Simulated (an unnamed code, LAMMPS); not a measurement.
# How settings change the result for liquid 68TiO2-32SiO2 (mol %) at 3000 K (93 atoms), part 2 of 2

Aim: see how far forces, energy, pressure and gap of liquid 68TiO2-32SiO2 (mol %) at 3000 K (93 atoms) move when the settings change, and what each change costs. A setting counts as converged where the r.m.s. difference of forces stays under 1 % of the r.m.s. force.

unnamed code; Kohn-Sham DFT, PBE, PAW (set soft_2), plane waves.

The cell: 21 Ti, 10 Si and 62 O. The network of bonds at the start is that of the classical potential that made the cell. The main run has no spin polarisation. Only the Γ point is sampled in the main run, in a cell whose shortest periodic width is 11 Å.

So far. Step 6 (Functional PBEsol): Forces differ from the reference by 84 meV/Å r.m.s., 2.8 % of their size; the pressure by -4.1 GPa and the gap by +0.024 eV. Step 7 (K-mesh 2×2×2): Forces differ from the reference by 9.6 meV/Å r.m.s., 0.32 % of their size, within a tolerance of 1 %; the energy by -0.25 meV/atom and the gap by -0.016 eV. It took 3.9 min and 16 cycles; the reference's time can't be set against it, since the two runs asked for unlike analyses.

### Step 9. The reference in detail

The comparisons rest on this run, so its electronic structure is set out here.

Neighbours are counted within 2.64 Å (O-Ti), 2.16 Å (O-Si).

Length of the force by element and coordination:

```csv
element,coordination,atoms,mean length of the force (eV/Å),spread,least,most
O,all,62,3.29,2.95,0.602,13.6
O,2,51,3.49,3.18,0.602,13.6
O,3,11,2.36,0.910,0.694,3.69
Si,all,10,8.11,3.64,3.52,15.8
Ti,all,21,4.26,2.02,0.799,8.47
Ti,4,10,4.72,2.30,1.22,8.47
Ti,5,11,3.85,1.62,0.799,6.32
```

Intrinsic-atomic-orbital charges by element and coordination:

```csv
element,coordination,atoms,mean charge (e),spread,least,most
O,all,62,-0.727,0.114,-0.904,-0.416
O,2,51,-0.727,0.119,-0.904,-0.416
O,3,11,-0.724,0.0831,-0.831,-0.543
Si,all,10,1.67,0.0354,1.63,1.76
Ti,all,21,1.35,0.047,1.26,1.42
Ti,4,10,1.34,0.0426,1.26,1.41
Ti,5,11,1.36,0.0482,1.28,1.42
```

States in the cell by windows of 1 eV, zero at the Fermi level; the larger projections on atomic orbitals stand beside the total:

```csv
from (eV),to (eV),total,O p,Ti d
-10,-9,0.0,0.0,0.0
-9,-8,7.4,4.9,0.2
-8,-7,5.9,4.0,0.5
-7,-6,22.0,15.7,2.5
-6,-5,52.0,38.1,8.2
-5,-4,72.2,55.2,12.4
-4,-3,70.2,57.7,8.9
-3,-2,65.0,56.3,6.1
-2,-1,57.6,52.0,3.7
-1,0,16.6,15.1,1.0
0,1,8.2,1.6,6.3
1,2,36.3,4.7,29.8
2,3,50.7,7.8,38.9
3,4,50.4,9.9,35.4
```

With fixed occupations the program's Fermi level is the highest filled level.

Between -26 and -10 eV lie 126 more states.

The stored curve holds about 496 of the 664 electrons; the rest, give or take the few that broadening carries across the Fermi level, lie in deeper levels below its range.

The levels nearest the highest filled one (over half full), pooled over k-points and spins:

```csv
level less the highest filled one (eV),occupation
-0.806,2
-0.789,2
-0.737,2
-0.721,2
-0.567,2
0,2
0.718,0
0.858,0
0.934,0
0.974,0
1.07,0
1.13,0
```

Valence density in the bc plane at fractional x = 0.114, with atoms of Ti and Si and O within 0.2 Å of it. It is the smooth field of the valence electrons, not physical close to the nuclei.

Values in e/Å³, 13 rows by 16 columns, each cell a mean:
```
0.1 0.2 0.8 1.7 1.9 8.1 3.8 0.2 0.0 0.0 0.1 0.1 0.2 0.1 0.1 0.1
0.0 0.1 0.3 0.5 0.4 1.3 1.2 1.8 0.4 0.1 0.0 0.1 0.6 0.9 0.2 0.1
0.2 0.1 0.0 0.0 0.0 0.1 1.8 5.3 1.3 0.3 0.2 0.1 0.3 0.5 1.4 1.6
0.6 0.1 0.0 0.1 0.2 0.1 0.2 0.6 0.6 1.7 0.6 0.2 0.1 0.4 5.6 6.7
0.1 0.0 0.0 0.3 0.6 0.3 0.1 0.2 0.2 0.3 0.1 0.1 0.1 0.8 1.7 1.1
0.0 0.0 0.0 0.2 0.4 0.2 0.6 2.4 2.0 0.2 0.0 0.0 0.3 3.7 4.3 0.5
0.1 0.1 0.3 2.4 2.0 0.3 0.5 2.6 2.2 0.2 0.0 0.1 0.4 1.7 1.1 0.2
1.4 0.3 0.7 3.5 2.4 0.2 0.1 0.1 0.1 0.1 0.2 0.5 0.8 2.1 0.8 1.7
2.1 0.5 0.4 0.4 0.2 0.0 0.0 0.0 0.1 0.1 0.4 1.2 0.5 0.2 0.3 2.4
0.3 2.0 3.6 0.6 0.0 0.0 0.0 0.0 0.0 0.0 0.1 0.2 0.1 0.0 0.0 0.2
0.2 2.2 3.7 0.5 0.0 0.0 0.0 0.0 0.0 0.0 0.1 0.1 0.0 0.0 0.0 0.0
1.4 6.0 2.3 0.1 0.1 0.1 0.1 0.0 0.0 0.2 2.2 2.0 0.2 0.0 0.1 0.1
1.0 4.3 1.7 0.4 0.4 1.8 0.7 0.1 0.0 0.2 1.7 1.6 0.2 0.0 0.0 0.1
```
Columns run along b (10.7 Å), rows up along c (10.7 Å). Atoms in or near the plane, at fractional coordinates: Ti at (0.09, 0.08), Ti at (0.34, 0.96), Ti at (0.93, 0.73), Si at (0.32, 0.54), O at (0.49, 0.53), O at (0.13, 0.22), O at (0.87, 0.57), O at (0.45, 0.81), O at (0.23, 0.44).

Electrostatic potential energy in the bc plane at fractional x = 0.114, with atoms of Ti and Si and O within 0.2 Å of it. With pseudopotentials it is smooth inside the atoms' cores, unlike the true potential.

Ten even steps from '_' (-35 eV) to '@' (13 eV), each cell a mean:
```
@@%%####%%++++**--______--**%%@@@@@@@@@@@@%%%%@@@@@@@@@@@@@@
@@@@@@@@%%++==**==..__..--##%%@@@@@@@@@@@@@@@@@@@@@@@@@@@@@@
@@@@@@@@@@%%%%%%##==--==**##%%@@@@@@@@@@@@@@@@%%##%%@@@@@@@@
%%@@@@@@@@@@@@@@%%%%####==....**@@@@%%@@@@@@@@%%**##%%%%%%%%
##%%@@@@@@@@@@@@@@@@@@%%--____==%%####%%%%@@@@@@%%%%**====++
++%%@@@@@@@@@@@@@@@@@@@@##----****====++%%@@@@@@%%**--____..
==##@@@@@@@@@@@@@@@@@@@@@@@@%%##==::::==##%%@@@@%%**::______
++%%@@@@@@@@@@@@@@@@@@@@@@@@@@##++----++##%%@@@@%%##--....::
%%%%@@@@@@@@@@%%######%%%%@@@@%%%%######%%@@@@@@%%##++++++**
@@@@@@@@@@@@@@##==....==##%%####%%%%%%%%@@@@@@@@##..__::##%%
@@@@@@@@@@@@%%++______..++--__..**@@@@@@@@@@@@%%**____..##@@
@@@@@@@@@@%%##==..____::**--____++@@@@@@@@@@%%##**----**%%@@
@@@@@@%%%%**..__..====**%%%%++**@@@@@@@@@@@@%%++--::==##%%@@
##%%%%****==____::##%%%%@@@@@@@@@@@@@@@@@@@@##++::..--**####
..++++::..--====##@@@@@@@@@@@@@@@@@@@@@@%%####**====++##==..
..++==____::**%%@@@@@@@@@@@@@@@@@@@@@@@@##++##%%%%##%%%%++..
##%%**--::++##%%@@@@@@@@@@@@@@@@@@@@@@@@@@%%@@@@@@@@@@@@@@##
@@@@**..__==%%@@@@@@@@@@@@@@@@@@@@@@@@@@@@@@@@@@@@@@@@@@@@@@
@@%%==____..%%@@@@@@@@@@@@@@@@@@@@@@@@@@@@@@@@@@@@@@@@@@@@@@
%%%%++....++%%@@@@@@@@@@@@@@@@@@@@@@@@@@@@@@@@@@@@@@@@@@@@@@
##==::::==##%%@@@@@@@@@@@@@@@@@@@@@@@@%%##%%@@@@@@@@@@@@@@@@
++..____..++%%@@@@@@@@@@@@@@@@@@@@@@%%--..--%%@@@@@@@@@@@@%%
++::____::**%%%%%%######%%@@@@@@@@@@%%--__::##@@@@@@@@@@@@%%
##++----++##%%%%**--::::++%%@@@@@@@@@@%%####%%@@@@@@@@@@@@@@
```
Columns run along b (10.7 Å; values clipped at the 3rd and 97th percentile), rows up along c (10.7 Å). Atoms in or near the plane, at fractional coordinates: Ti at (0.09, 0.08), Ti at (0.34, 0.96), Ti at (0.93, 0.73), Si at (0.32, 0.54), O at (0.49, 0.53), O at (0.13, 0.22), O at (0.87, 0.57), O at (0.45, 0.81), O at (0.23, 0.44).

Mean intrinsic-atomic-orbital charges: O -0.73, Si +1.67, Ti +1.35 e. The largest share in the top eV of filled states is O p (92 % of the projected weight), and in the lowest eV of empty states Ti d (86 % of the projected weight).

### Step 10. Structure statistics

Bonds and neighbours are counted at the geometry of the runs.

Density 3.07 g/cm³, 13.26 Å³ an atom.

Pair distribution functions g(r), in bins of 0.2 Å:

```csv
r (Å),total,O-O,O-Ti,O-Si,Ti-Ti,Ti-Si,Si-Si
1.30,0.06,0.00,0.00,0.42,0.00,0.00,0.00
1.50,0.66,0.00,0.15,4.26,0.00,0.00,0.00
1.70,1.92,0.00,3.28,6.52,0.00,0.00,0.00
1.90,1.28,0.00,3.83,0.93,0.00,0.00,0.00
2.10,0.66,0.06,2.10,0.00,0.00,0.00,0.00
2.30,0.36,0.51,0.43,0.00,0.00,0.00,0.00
2.50,0.72,1.54,0.13,0.00,0.00,0.00,0.00
2.70,0.98,2.06,0.10,0.23,0.00,0.00,0.00
2.90,1.02,1.67,0.46,0.37,0.78,0.56,2.29
3.10,1.15,1.76,0.47,0.43,0.70,1.96,3.12
3.30,0.96,1.08,0.60,0.72,1.44,2.35,0.92
3.50,0.95,0.75,1.00,0.91,1.99,1.72,0.00
3.70,0.92,0.69,0.85,1.11,2.27,1.19,2.14
3.90,1.20,0.77,1.61,1.88,1.62,0.46,0.00
4.10,1.01,0.58,1.32,1.81,0.90,1.12,0.00
4.30,1.05,0.81,1.32,1.37,0.73,1.00,0.55
4.50,1.11,0.84,1.47,1.28,0.32,1.83,0.99
4.70,0.94,0.86,1.07,0.90,1.01,0.95,0.46
4.90,1.11,1.33,0.99,0.73,0.74,1.57,0.00
5.10,0.99,1.12,0.82,0.73,1.11,1.27,1.90
5.30,1.15,1.43,0.90,0.79,1.18,1.33,1.06
```

Bonds by pair of elements; cutoffs follow the first minimum of g(r), held within bounds set by covalent radii, and pairs that aren't listed don't count as bonded:

```csv
pair A-B,cutoff (Å),bonds,mean length (Å),spread (Å),shortest (Å),B about A,A about B
O-Ti,2.64,95,1.93,0.187,1.57,1.53,4.52
O-Si,2.16,40,1.63,0.121,1.39,0.645,4
```

How many atoms have how many bonded neighbours:

```csv
element,mean,2,3,4,5
O,2.18,51,11,0,0
Si,4,0,0,10,0
Ti,4.52,0,0,10,11
```

Bond angles, per cent of each kind in bins of 5°:

```csv
angle (°),O-Ti-O,O-Si-O,Ti-O-Ti,Si-O-Ti
65–70,0.6,0.0,0.0,0.0
70–75,3.5,0.0,0.0,0.0
75–80,2.9,0.0,0.0,0.0
80–85,7.6,0.0,0.0,0.0
85–90,10.0,1.7,4.4,0.0
90–95,8.8,10.0,4.4,0.0
95–100,10.6,8.3,2.2,0.0
100–105,9.4,26.7,0.0,0.0
105–110,7.6,10.0,8.9,9.1
110–115,8.8,6.7,4.4,0.0
115–120,7.1,13.3,11.1,12.1
120–125,6.5,10.0,4.4,18.2
125–130,3.5,8.3,2.2,0.0
130–135,1.8,3.3,13.3,6.1
135–140,1.8,1.7,6.7,9.1
140–145,1.8,0.0,6.7,9.1
145–150,1.2,0.0,6.7,12.1
150–155,1.8,0.0,4.4,6.1
155–160,1.8,0.0,8.9,9.1
160–165,1.2,0.0,2.2,9.1
165–170,1.2,0.0,2.2,0.0
170–175,0.6,0.0,4.4,0.0
175–180,0.0,0.0,2.2,0.0
```

Bond angles (no mean is given where the spread exceeds 20°):

```csv
angle,count,mean (°),spread (°)
O-Ti-O,170,-,-
O-Si-O,60,109,12
Ti-O-Ti,45,-,-
Si-O-Ti,33,136,17.5
Si-O-Si,6,-,-
```

Oxygen atoms by the number of network formers (Si, P, Ge, B, Al, As, Ga) bound to them:

```csv
network formers bound to O,O atoms,per cent
0,28,45.2
1,28,45.2
2,6,9.7
```

Network units: each former by its oxygen neighbours and how many of them bridge to another former:

```csv
former,O neighbours,bridging O,atoms
Si,4,0,1
Si,4,1,6
Si,4,2,3
```

Bond length by coordination (bonds to H left out):

```csv
element,coordination,atoms,mean bond length (Å)
O,2,51,1.78
O,3,11,2.02
Ti,4,10,1.85
Ti,5,11,1.99
```

Rings of the network by King's shortest-path rule, up to 12 atoms, one path for each pair of neighbours; H, halogens, alkali and alkaline-earth atoms are left out, and the last column divides by all other atoms, bonded or not:

```csv
ring size (atoms),rings,per network atom
4,3,0.032
6,3,0.032
8,16,0.172
10,46,0.495
12,24,0.258
```

For some of the pairs, g(r) has its first main peak near 1.8 Å (O-Ti), 1.6 Å (O-Si), 3.3 Å (Ti-Si) and 3.0 Å (Si-Si). By these cutoffs 82 % of O atoms have 2, all Si atoms have 4 and 52 % of Ti atoms have 5 bonded neighbours. Counting bonds to Si alone, not to Ti, 10 % of the oxygens join two of these atoms and 45 % one; 45 % join none. The commonest Si unit has 4 oxygens, 1 of them shared with other formers (6 of 10 atoms). Rings of 10 atoms are the most common (50 % of those counted); sizes run from 4 to 12, where the search stops.

The surroundings of Si29, which bears the longest force, nearest first, numbered as they follow in the input and with coordinates relative to it.

```csv
atom,x,y,z,distance (Å),bonds,intrinsic-atomic-orbital charge (e),Fx,Fy,Fz (eV/Å)
Si29,0.00,0.00,0.00,0.00,4,1.71,-13.68,-0.81,-7.86
O78,1.24,-0.12,0.61,1.39,2,-0.79,12.11,0.98,6.11
O85,-1.40,0.56,0.64,1.64,2,-0.68,1.99,-1.13,0.66
O47,0.03,1.14,-1.23,1.67,2,-0.87,0.37,0.25,0.77
O56,-0.36,-1.68,0.02,1.72,2,-0.90,-1.29,0.54,-0.52
O76,-0.31,-0.65,-2.81,2.90,2,-0.90,3.74,-0.23,0.59
Ti19,2.30,-1.33,1.39,3.00,5,1.42,4.96,-2.35,3.14
O55,-2.40,-0.96,-1.62,3.05,2,-0.80,-1.16,0.07,-0.74
```

The column of bonds counts only the pairs O-Ti within 2.64 Å, O-Si within 2.16 Å; other neighbours, such as metal atoms beside each other in a compound, aren't counted, and periodic images can show an atom twice.

### Step 11. Outcome

| Item | Value |
| --- | --- |
| free energy per atom | -1011.9255 eV/atom |
| pressure | 6.466 GPa |
| r.m.s. force component | 2.974 eV/Å |
| gap (highest filled to lowest empty level) | 0.7179 eV |
| wall time of the 5 DFT runs | 14 min |

Tightening the reference moves its forces by 0.088 % with a cutoff of 600 eV and 0.32 % with the k-mesh 2×2×2, within the tolerance. Among the changes of functional, dispersion, potentials or spin set against this reference, functional HSE06 moves the forces most, by 252 meV/Å r.m.s. (8.5 %). The gap changes by +1.31 eV with HSE06.

Between filled and empty levels lie 0.718 eV (at Γ alone); a semilocal functional tends to put such gaps too low. In a disordered cell it changes from sample to sample and from frame to frame. With the cutoffs above, 82 % of O atoms have 2, all Si atoms have 4 and 52 % of Ti atoms have 5 bonded neighbours.

Caveats: The force components of 3.0 eV/Å r.m.s. reflect the temperature of the frame as well as the gap between the generating potential and DFT. The stress is far from hydrostatic: its diagonal is 5.9, 3.7, 9.8 GPa, compression counted positive. The pressure of 6.5 GPa is that of one thermal frame, in which the classical model's bond lengths enter as well as the volume, without the kinetic term.

Measured cost of this study's runs, whether or not they are used above (Ti21Si10O62, 93 atoms), on shared hosts:

| program | run | level | k-mesh | cutoff | hardware | wall time |
| --- | --- | --- | --- | --- | --- | --- |
| unnamed code | SCF and DOS | PBE | 1×1×1 | 420 eV | 4 threads of Arm Neoverse V2 | 28 s |
| unnamed code | SCF and DOS | HSE06 | 1×1×1 | 420 eV | 4 threads of Arm Neoverse V2 | 8 min |
| unnamed code | SCF and DOS | PBE | 1×1×1 | 600 eV | 4 threads of Arm Neoverse V2 | 42 s |
| unnamed code | SCF and DOS | PBEsol | 1×1×1 | 420 eV | 4 threads of Arm Neoverse V2 | 26 s |
| unnamed code | SCF and DOS | PBE | 2×2×2 | 420 eV | 4 threads of Arm Neoverse V2 | 3.9 min |

[Logs are printed without paths, hosts, clocks, repeated set-up lines and the standing remarks that a program may print on its own settings, such as how far it seeks lower states.]

[Hosts, paths, dates, database ids (printed as entryN), source tags and the programs' standing remarks are cut or masked in the printed files.]
